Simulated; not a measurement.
## The alpha-In2S3 ferroelectric layer monolayer under a gate

Aim: charge, voltage and capacitance of the alpha-In2S3 ferroelectric layer monolayer in a field-effect set-up.

Method: plane-wave DFT, PBE-D3(BJ), built-in PAW.

**1. The structure**

The cell holds 5 atoms: 3 S and 2 In. Cell: a = 3.940 Å, b = 3.940 Å, c = 44.225 Å, α = 90.0°, β = 90.0°, γ = 120.0°. Vacuum lies along c.

**2. Relaxation**

The starting cell is a guess, so the in-plane lattice and the atoms are relaxed first, with the slab cut off from its images along the normal.

Contents of input.yaml:

```yaml
crystal:
  lattice:
    - [3.94, 0.0, 0.0]
    - [-1.97, 3.4121400909, 0.0]
    - [0.0, 0.0, 44.2250659216]
  atoms:
    - { symbol: S, position: [0.0, 0.0, 0.4250982923] }
    - { symbol: In, position: [0.3333333333, 0.6666666667, 0.4530998919] }
    - { symbol: S, position: [0.3333333333, 0.6666666667, 0.5089505718] }
    - { symbol: In, position: [0.6666666667, 0.3333333333, 0.5466371936] }
    - { symbol: S, position: [0.0, 0.0, 0.5749017077] }
  periodic: [true, true, false]
kpoints:
  mp_grid: { grid: [12, 12, 1] }
hamiltonian:
  xc: pbe
  dispersion: d3bj
scf:
  occupations: { method: fermi_dirac, width: 0.05 }
  convergence: { dr2_threshold: 1.0e-09 }
relax:
  f_tol: 0.004
  max_steps: 90
  cell: {}
output:
  write_potential: true
  write_density: true
  volumetric_format: npy
```

Started as:

```bash
dft run input.yaml --threads 4 --pin off --max-ram 16384MiB --backend cpu --events-out ev --progress --plain --runs-dir out
```

Numbers of over 12 decimals in the logs are rounded to 6 here.

What it wrote:

```text
Warning: relax.cell: scf.convergence.dr2_threshold = 1e-9 eV is looser than the 1.8090195166e-10 eV advised for a relaxation that steers and ends on the stress (1e-10 eV for each atom of the cell: 5, times the square of relax.cell.stress_2d_tol = 0.05 N/m over 16.6 Å (the atoms' height at the walk's start and 5 Å past either face), 3.008e-2 GPa, over a crystal's default 0.05). What an SCF threshold leaves in a stress goes as its square root, and in the free energy as the threshold itself, and one threshold admits the most on a small cell: [figures from the program's tests cut] Set scf.convergence.dr2_threshold to 1.8090195166e-10 eV or tighter. [rest of the remark cut]
Engine: dft, aarch64-unknown-linux-gnu
Pseudopotentials: kind: paw
Pseudopotential: S, paw, valence charge 6, recommended cutoff 420 eV (normal), S.paw
Pseudopotential: In, paw, valence charge 13, recommended cutoff 420 eV (normal), In.paw
Functional definition: PBE
  parameter kappa = 0.804
  parameter beta = 0.066725
  exchange = pbe_x(kappa = kappa, mu = beta*pi^2/3)
  correlation = pbe_c(beta = beta)
Crystal: 5 atoms, lattice volume = 594.554 Å³
Basis set: ecut = 420 eV, 11739 PW (Γ), exchange–correlation on 54×54×600 points (8 copies of the dense FFT grid, shifted against one another)
Bands: 27, of which v1, the nominal top of the filled ones, is band 22 counted from 1 (21 counted from 0)
Symmetry: 6 space group operations
Space group: P3m1 (ITA 156), of the structure as read, at distance tolerance 8.4e-5 Å
k-points: 19 of 144 (time reversal used)
Non-local potential: S, projectors of the file, l = 0: 2, l = 1: 2, l = 2: 2
Non-local potential: In, projectors of the file, l = 0: 2, l = 1: 2, l = 2: 2, l = 3: 2
PAW form: soft (Blöchl's): semilocal exchange-correlation on the pseudo side does not see the compensation charge
PAW one-centre angular grid: S, 110 points (default); XC on 64 Gauss nodes
PAW one-centre angular grid: In, 590 points (default); XC on 64 Gauss nodes
Initial density: superposition of atomic densities (neutral atoms: chi_scale 0, normalization atom), corrected by the library's trained network
Initial wavefunctions: pseudopotential atomic-orbital guess
Functional: x = pbe(κ = 0.804, μ = 0.219515), c = pbe(β = 0.066725)
SCF iter   1: F=—  HF=-13905.623365 eV  |F-HF|=—  |Δ(HF+E_count)|=         —  Δρ=6.07e-4  dr2=1.03e-2  ethr=1.77e-3  ⟨swp⟩=13.3  Hψ=3752  notcnv=0
preconditioner: auto → Resta (q_TF=auto, 1.768 Å⁻¹)  ε∞=1.6  [insulator: Δε(μ)=1.153 eV  Ē_g=12.793 eV  σ=0.050 eV  W_gap=1.00  n_scr=24 (ndim 8)  ℏωp=10.1 eV  f_vac=0.766  D(μ)=0.00/eV (n_scr^D=0)  ε∞_Penn≈1.6  vacuum switching on, ρ_ref=1.2e-2 e/Å³]
SCF iter   2: F=—  HF=-13905.626890 eV  |F-HF|=—  |Δ(HF+E_count)|=   3.52e-3  Δρ=7.08e-4  dr2=3.92e-2  ethr=2.35e-5  ⟨swp⟩=3.5  Hψ=1459  notcnv=0  defer=13
SCF iter   3: F=—  HF=-13905.623442 eV  |F-HF|=—  |Δ(HF+E_count)|=   3.45e-3  Δρ=2.35e-4  dr2=1.84e-3  ethr=2.35e-5  ⟨swp⟩=2.7  Hψ=684  notcnv=0  defer=13
SCF iter   4: F=—  HF=-13905.623630 eV  |F-HF|=—  |Δ(HF+E_count)|=   1.88e-4  Δρ=9.01e-5  dr2=1.29e-4  ethr=4.17e-6  ⟨swp⟩=2.2  Hψ=782  notcnv=0  defer=13
SCF iter   5: F=—  HF=-13905.623734 eV  |F-HF|=—  |Δ(HF+E_count)|=   1.04e-4  Δρ=4.95e-5  dr2=2.84e-5  ethr=2.94e-7  ⟨swp⟩=3.4  Hψ=1012  notcnv=0  defer=13
SCF iter   6: F=—  HF=-13905.623619 eV  |F-HF|=—  |Δ(HF+E_count)|=   1.15e-4  Δρ=2.08e-5  dr2=2.77e-6  ethr=6.45e-8  ⟨swp⟩=2.8  Hψ=875  notcnv=0  defer=13
SCF iter   7: F=—  HF=-13905.623601 eV  |F-HF|=—  |Δ(HF+E_count)|=   1.86e-5  Δρ=6.57e-6  dr2=2.81e-7  ethr=6.31e-9  ⟨swp⟩=3.1  Hψ=1057  notcnv=0  defer=13
SCF iter   8: F=—  HF=-13905.623601 eV  |F-HF|=—  |Δ(HF+E_count)|=   3.37e-7  Δρ=2.07e-6  dr2=4.06e-8  ethr=6.38e-10  ⟨swp⟩=3.0  Hψ=1035  notcnv=0  defer=13
SCF iter   9: F=—  HF=-13905.623601 eV  |F-HF|=—  |Δ(HF+E_count)|=   2.81e-8  Δρ=6.90e-7  dr2=2.84e-9  ethr=9.23e-11  ⟨swp⟩=2.9  Hψ=961  notcnv=0  defer=13
SCF iter  10: F=-13905.623601 eV  HF=-13905.623601 eV  |F-HF|=2.28e-9  |Δ(HF+E_count)|=   2.03e-8  Δρ=2.22e-7  dr2=4.46e-10  ethr=2.27e-12  ⟨swp⟩=11.4  Hψ=4336  notcnv=0
SCF 1 converged in 10 iterations: F = -13905.623601 eV  dr2 = 4.46e-10
  greatest PAW one-centre occupation: 0.985 electrons in one spin orbital (limit 2), on the In atom at site 3 (counted from 0), in its partial waves of l = 2
relax step   1: F+E_penalty+E_count = -13905.62360096 eV  Δ(F+E_penalty+E_count) = +0.000e0 eV  max|allowed force component| = 7.130e-1 eV/Å  Δτ_max = 0.0000 Å  P = -3.097 N/m  Ω = 594.554 Å³  fix = [c, alpha, beta]  reactions: c -0.000 N/m  (10 SCF iters, accepted)
Crystal: 5 atoms, lattice volume = 584.969 Å³
Basis set: ecut = 420 eV, 11595 PW (Γ), exchange–correlation on 54×54×600 points (8 copies of the dense FFT grid, shifted against one another)
Initial density: handed on by an earlier stage of this run
Initial wavefunctions: those handed on with the density
iter 1 solved again at ethr=2.77e-4 eV; its pass at ethr=3.10e-3 eV (dr2=1.22e-1 eV) is discarded
SCF iter   1: F=—  HF=-13905.743604 eV  |F-HF|=—  |Δ(HF+E_count)|=         —  Δρ=3.99e-3  dr2=1.23e-1  ethr=2.77e-4  ⟨swp⟩=2.3  Hψ=4464  notcnv=0
preconditioner: auto → Resta (q_TF=auto, 1.773 Å⁻¹)  ε∞=1.6  [insulator: Δε(μ)=1.264 eV  Ē_g=13.121 eV  σ=0.050 eV  W_gap=1.00  n_scr=24 (ndim 8)  ℏωp=10.2 eV  f_vac=0.775  D(μ)=0.00/eV (n_scr^D=0)  ε∞_Penn≈1.6  vacuum switching on, ρ_ref=1.2e-2 e/Å³]
SCF iter   2: F=—  HF=-13905.744379 eV  |F-HF|=—  |Δ(HF+E_count)|=   7.75e-4  Δρ=2.30e-3  dr2=2.36e-1  ethr=2.77e-4  ⟨swp⟩=6.0  Hψ=1475  notcnv=0  defer=8
SCF iter   3: F=—  HF=-13905.726432 eV  |F-HF|=—  |Δ(HF+E_count)|=   1.79e-2  Δρ=1.72e-3  dr2=5.56e-2  ethr=2.77e-4  ⟨swp⟩=5.2  Hψ=1113  notcnv=0  defer=12
SCF iter   4: F=—  HF=-13905.720863 eV  |F-HF|=—  |Δ(HF+E_count)|=   5.57e-3  Δρ=8.23e-4  dr2=8.75e-3  ethr=1.26e-4  ⟨swp⟩=2.9  Hψ=779  notcnv=0  defer=12
SCF iter   5: F=—  HF=-13905.720119 eV  |F-HF|=—  |Δ(HF+E_count)|=   7.43e-4  Δρ=1.89e-4  dr2=2.69e-4  ethr=1.99e-5  ⟨swp⟩=2.5  Hψ=739  notcnv=0  defer=12
SCF iter   6: F=—  HF=-13905.720199 eV  |F-HF|=—  |Δ(HF+E_count)|=   7.95e-5  Δρ=8.12e-5  dr2=3.24e-5  ethr=6.12e-7  ⟨swp⟩=3.1  Hψ=1054  notcnv=0  defer=12
SCF iter   7: F=—  HF=-13905.720126 eV  |F-HF|=—  |Δ(HF+E_count)|=   7.28e-5  Δρ=2.72e-5  dr2=5.60e-6  ethr=7.36e-8  ⟨swp⟩=3.2  Hψ=1073  notcnv=0  defer=12
SCF iter   8: F=—  HF=-13905.720130 eV  |F-HF|=—  |Δ(HF+E_count)|=   3.39e-6  Δρ=7.70e-6  dr2=1.01e-6  ethr=1.27e-8  ⟨swp⟩=3.3  Hψ=1056  notcnv=0  defer=12
[...]
SCF iter   2: F=—  HF=-13905.743685 eV  |F-HF|=—  |Δ(HF+E_count)|=   1.70e-3  Δρ=9.98e-4  dr2=5.21e-2  ethr=5.28e-5  ⟨swp⟩=4.5  Hψ=1006  notcnv=0  defer=1
SCF iter   3: F=—  HF=-13905.738467 eV  |F-HF|=—  |Δ(HF+E_count)|=   5.22e-3  Δρ=6.79e-4  dr2=4.36e-3  ethr=5.28e-5  ⟨swp⟩=3.3  Hψ=853  notcnv=0  defer=15
SCF iter   4: F=—  HF=-13905.738064 eV  |F-HF|=—  |Δ(HF+E_count)|=   4.03e-4  Δρ=2.09e-4  dr2=3.06e-4  ethr=9.91e-6  ⟨swp⟩=2.5  Hψ=842  notcnv=0  defer=15
SCF iter   5: F=—  HF=-13905.738047 eV  |F-HF|=—  |Δ(HF+E_count)|=   1.63e-5  Δρ=5.13e-5  dr2=1.14e-5  ethr=6.94e-7  ⟨swp⟩=2.7  Hψ=828  notcnv=0  defer=15
SCF iter   6: F=—  HF=-13905.737927 eV  |F-HF|=—  |Δ(HF+E_count)|=   1.20e-4  Δρ=1.81e-5  dr2=2.04e-6  ethr=2.58e-8  ⟨swp⟩=3.3  Hψ=1089  notcnv=0  defer=15
SCF iter   7: F=—  HF=-13905.737906 eV  |F-HF|=—  |Δ(HF+E_count)|=   2.13e-5  Δρ=8.98e-6  dr2=8.82e-7  ethr=4.63e-9  ⟨swp⟩=3.2  Hψ=1062  notcnv=0  defer=15
SCF iter   8: F=—  HF=-13905.737906 eV  |F-HF|=—  |Δ(HF+E_count)|=   6.05e-8  Δρ=3.58e-6  dr2=1.30e-7  ethr=2.00e-9  ⟨swp⟩=3.1  Hψ=919  notcnv=0  defer=15
SCF iter   9: F=—  HF=-13905.737906 eV  |F-HF|=—  |Δ(HF+E_count)|=  9.20e-10  Δρ=1.11e-6  dr2=6.43e-9  ethr=2.95e-10  ⟨swp⟩=3.4  Hψ=1040  notcnv=0  defer=15
SCF iter  10: F=-13905.737906 eV  HF=-13905.737906 eV  |F-HF|=5.86e-10  |Δ(HF+E_count)|=   4.37e-9  Δρ=3.23e-7  dr2=4.62e-10  ethr=2.27e-12  ⟨swp⟩=11.5  Hψ=4471  notcnv=0
SCF 3 converged in 10 iterations: F = -13905.737906 eV  dr2 = 4.62e-10
relax step   3: F+E_penalty+E_count = -13905.73790617 eV  Δ(F+E_penalty+E_count) = -1.780e-2 eV  max|allowed force component| = 1.277e-1 eV/Å  Δτ_max = 0.0665 Å  P = -0.284 N/m  Ω = 580.701 Å³  energy of the carried Pulay correction = +5.485e-4 eV  fix = [c, alpha, beta]  reactions: c -0.000 N/m  (10 SCF iters, accepted)
[...]
relax step   4: F+E_penalty+E_count = -13905.73933018 eV  Δ(F+E_penalty+E_count) = -1.424e-3 eV  max|allowed force component| = 4.643e-2 eV/Å  Δτ_max = 0.0081 Å  P = -0.129 N/m  Ω = 578.371 Å³  energy of the carried Pulay correction = +6.421e-4 eV  fix = [c, alpha, beta]  reactions: c -0.000 N/m  (8 SCF iters, accepted)
[...]
relax step   5: F+E_penalty+E_count = -13905.73962544 eV  Δ(F+E_penalty+E_count) = -2.953e-4 eV  max|allowed force component| = 3.381e-3 eV/Å  Δτ_max = 0.0031 Å  P = -0.011 N/m  Ω = 577.047 Å³  energy of the carried Pulay correction = +6.954e-4 eV  fix = [c, alpha, beta]  reactions: c -0.000 N/m  (8 SCF iters, accepted)
Initial wavefunctions: pseudopotential atomic-orbital guess (no wavefunctions were taken with the density)
iter 1 solved again at ethr=2.06e-7 eV; its pass at ethr=3.10e-3 eV (dr2=9.07e-5 eV) is discarded
SCF iter   1: F=—  HF=-13905.739025 eV  |F-HF|=—  |Δ(HF+E_count)|=         —  Δρ=2.03e-5  dr2=4.10e-7  ethr=2.06e-7  ⟨swp⟩=5.5  Hψ=6371  notcnv=0
preconditioner: auto → Resta (q_TF=auto, 1.777 Å⁻¹)  ε∞=1.6  [insulator: Δε(μ)=1.228 eV  Ē_g=13.052 eV  σ=0.050 eV  W_gap=1.00  n_scr=24 (ndim 8)  ℏωp=10.3 eV  f_vac=0.770  D(μ)=0.00/eV (n_scr^D=0)  ε∞_Penn≈1.6  vacuum switching on, ρ_ref=1.2e-2 e/Å³]
SCF iter   2: F=—  HF=-13905.738887 eV  |F-HF|=—  |Δ(HF+E_count)|=   1.38e-4  Δρ=9.39e-6  dr2=8.43e-8  ethr=9.32e-10  ⟨swp⟩=3.4  Hψ=1402  notcnv=0
SCF iter   3: F=—  HF=-13905.738887 eV  |F-HF|=—  |Δ(HF+E_count)|=   1.22e-7  Δρ=1.81e-6  dr2=4.62e-9  ethr=1.92e-10  ⟨swp⟩=2.7  Hψ=1059  notcnv=0
SCF iter   4: F=—  HF=-13905.738887 eV  |F-HF|=—  |Δ(HF+E_count)|=   5.30e-9  Δρ=3.30e-7  dr2=1.06e-9  ethr=2.27e-12  ⟨swp⟩=18.6  Hψ=5169  notcnv=0
SCF iter   5: F=-13905.738887 eV  HF=-13905.738887 eV  |F-HF|=6.04e-10  |Δ(HF+E_count)|=  7.82e-11  Δρ=1.21e-7  dr2=6.53e-10  ethr=2.27e-12  ⟨swp⟩=9.2  Hψ=3354  notcnv=0
SCF 6 converged in 5 iterations: F = -13905.738887 eV  dr2 = 6.53e-10
relax step   6: F+E_penalty+E_count = -13905.73888726 eV  Δ(F+E_penalty+E_count) = +7.382e-4 eV  max|allowed force component| = 3.370e-3 eV/Å  Δτ_max = 0.0000 Å  P = -0.009 N/m  Ω = 577.047 Å³  fix = [c, alpha, beta]  reactions: c -0.000 N/m  stress off target by 9.29e-3 N/m on what of the cell is left free  SCF on the basis re-selected at this cell (its energy is not comparable with the rows above)  (5 SCF iters)
basis re-selected at this cell: Δ(F+E_penalty+E_count) = +7.382e-4 eV, ΔP = +0.002 N/m vs the last step (what re-selecting the basis moved, of the pressure what is left beyond the Pulay correction that the steps carried, after the strain that the cell walked since its last selection, with what the two solves' SCF thresholds leave and, on support functions, any second-order correction that the steps lacked; it is no m [...]
WARN: The output density's exchange-correlation potential varies sharply where the density is thin. Do not read a vacuum level from v_tot or v_xc, or from such a field of the output density. On a cell that repeats whose density bears no net charge and no dipole along the vacuum's axis use v_es (v_loc + v_h of the components); under efield.dipole_correction with no amplitude use v_es + v_field, which holds any externa [...]
SCF converged after 5 iterations
Free energy (F): -13905.738887 eV
Harris-Foulkes:  -13905.738887 eV  (|F-HF|=6.04e-10)
Internal energy: -13905.738887 eV  (E = F + TS)
E sigma→0 (E₀):  -13905.738887 eV
Entropy (-TS):   -0.000000 eV (-0.000 meV/atom)
Fermi energy:    -5.614852 eV
--- Per-component energies (eV) ---
  E_band       = -669.182548
  E_kinetic    = 805.654214
  E_local      = -115316.929757  (includes V_loc(G=0)·N_el)
  E_nonlocal   = 823.256347
  E_hartree    = 57052.906758
  E_xc         = -719.467394
  E_vxc        = -457.896535  (∫ρ·V_xc dr)
  E_paw        = -10115.746801  (= ΣΔE_a)
  E_vpaw       = -629.082429  (= ΣTr[D̂ρ^β])
  E_aug_tail   = 0.000057  (compensation charges beyond the density's cutoff)
  E_ewald      = 53565.764772
  E_disp       = -1.177085  (pairwise vdW)
  E_smearing   = -0.000000  (= −TS)
  E_closure    = -0.000000  (closes the sum)
  Σ components = -13905.738887   (vs F -13905.738887, Δ=0.00e0)
--- Forces (eV/Å), atoms counted from 1 ---
  atom   1  S      0.00000000     0.00000000    -0.00026555
  atom   2  In     0.00000000    -0.00000000    -0.00114911
  atom   3  S      0.00000000     0.00000000     0.00337144
  atom   4  In     0.00000000     0.00000000    -0.00225386
  atom   5  S      0.00000000    -0.00000000     0.00030220
  max |Σ_I F_I| component: 5.12e-6 eV/Å
--- 2D stress c σ (N/m, compression-positive) ---
       -0.009286      -0.000000      -0.000000
       -0.000000      -0.009286      -0.000000
       -0.000000      -0.000000      -0.000000
  P = ½ c Tr σ = -0.0093 N/m
--- Band table (eV; the first three rows and the last of 19) ---
  k-point 0: bands = [... 18 lower, -6.7270, -6.7270, -6.3420, -6.3420, -5.0721, -3.5209, -2.0313, -1.1488, ... 1 higher]
  k-point 1: bands = [... 18 lower, -6.9266, -6.8650, -6.5661, -6.3115, -4.7672, -3.2402, -1.7536, -1.3521, ... 1 higher]
  k-point 2: bands = [... 18 lower, -7.2612, -7.1564, -6.8140, -6.3006, -4.2441, -2.8989, -1.9751, -1.1379, ... 1 higher]
  k-point 18: bands = [... 18 lower, -8.4584, -8.3789, -7.6954, -6.5143, -3.4256, -3.2289, -1.8431, -0.9831, ... 1 higher]
  the weakly bound empty levels are not read free of the cell's end (no_gap_told)
--- Relaxed structure (5 steps of the walk, 5 accepted, 1 SCFs on fresh bases) ---
  F+E_penalty+E_count = -13905.73888726 eV   max|allowed force component| = 3.370e-3 eV/Å   (the final SCF, on the basis selected at the relaxed cell)
  cell:  # Å, volume = 577.0474 Å³
    - [3.881559, 0.0, 0]
    - [-1.940779, 3.361529, 0]
    - [0, 0, 44.2250659216]
  atoms:
    - { symbol: S, position: [-1.1079364294783268e-17, -3.330669073907781e-17, 0.428086] }
    - { symbol: In, position: [0.333333, 0.666667, 0.454351] }
    - { symbol: S, position: [0.333333, 0.666667, 0.508501] }
    - { symbol: In, position: [0.666667, 0.333333, 0.545097] }
    - { symbol: S, position: [-1.7606082957852448e-17, -3.330669073907781e-17, 0.572652] }
```

It took 55 s on 4 threads of Arm Neoverse V1, shared host; peak memory 0.91 GiB.

Relaxation path:

| step | energy less that of the first step (eV) | largest force component (eV/Å) | volume (Å³) |
| --- | --- | --- | --- |
| 1 | 0.0000 | 0.7130 | 594.55 |
| 2 | -0.0965 | 0.3586 | 584.97 |
| 3 | -0.1143 | 0.1277 | 580.70 |
| 4 | -0.1157 | 0.0464 | 578.37 |
| 5 | -0.1160 | 0.0034 | 577.05 |
| 6* | -0.1153 | 0.0034 | 577.05 |

Relaxation steps marked * repeat the geometry before them on a plane-wave basis chosen anew for their cell, so energy and pressure can jump there.

Forces are held to the 6 operations that the run works with; a distortion that breaks them can't arise in this run.

| cell as run | before | after | change |
| --- | --- | --- | --- |
| a (Å) | 3.940 | 3.882 | -1.5 % |
| b (Å) | 3.940 | 3.882 | -1.5 % |

The atoms that moved most (Å, along periodic axes as changes of fractional coordinates times the final cell, across vacuum about the mean position):

| atom | dx | dy | dz | length |
| --- | --- | --- | --- | --- |
| S1 | 0.000 | 0.000 | 0.132 | 0.132 |
| S5 | 0.000 | 0.000 | -0.099 | 0.099 |
| In4 | 0.000 | 0.000 | -0.068 | 0.068 |
| In2 | 0.000 | 0.000 | 0.055 | 0.055 |
| S3 | 0.000 | 0.000 | -0.020 | 0.020 |

The relaxed structure:

```xyz
5
Lattice="3.8816 0.0000 0.0000 -1.9408 3.3615 0.0000 0.0000 0.0000 44.2251" Properties=species:S:1:pos:R:3
S     0.0000    0.0000   18.9321
In    0.0000    2.2410   20.0937
S     0.0000    2.2410   22.4885
In    1.9408    1.1205   24.1070
S     0.0000    0.0000   25.3256
```

The lattice constant a goes from 3.940 to 3.882 Å.

[end of part 1 of 3]

[Logs are printed without paths, hosts, clocks, repeated set-up lines and the standing remarks that a program may print on its own settings, such as how far it seeks lower states.]

[Hosts, paths, dates, database ids (printed as entryN), source tags and the programs' standing remarks are cut or masked in the printed files.]

[Maps of the electrostatic potential energy from the program leave out the sawtooth potential of an applied field or a dipole correction, so their vacuum need not be flat; planar profiles and work functions include it.]
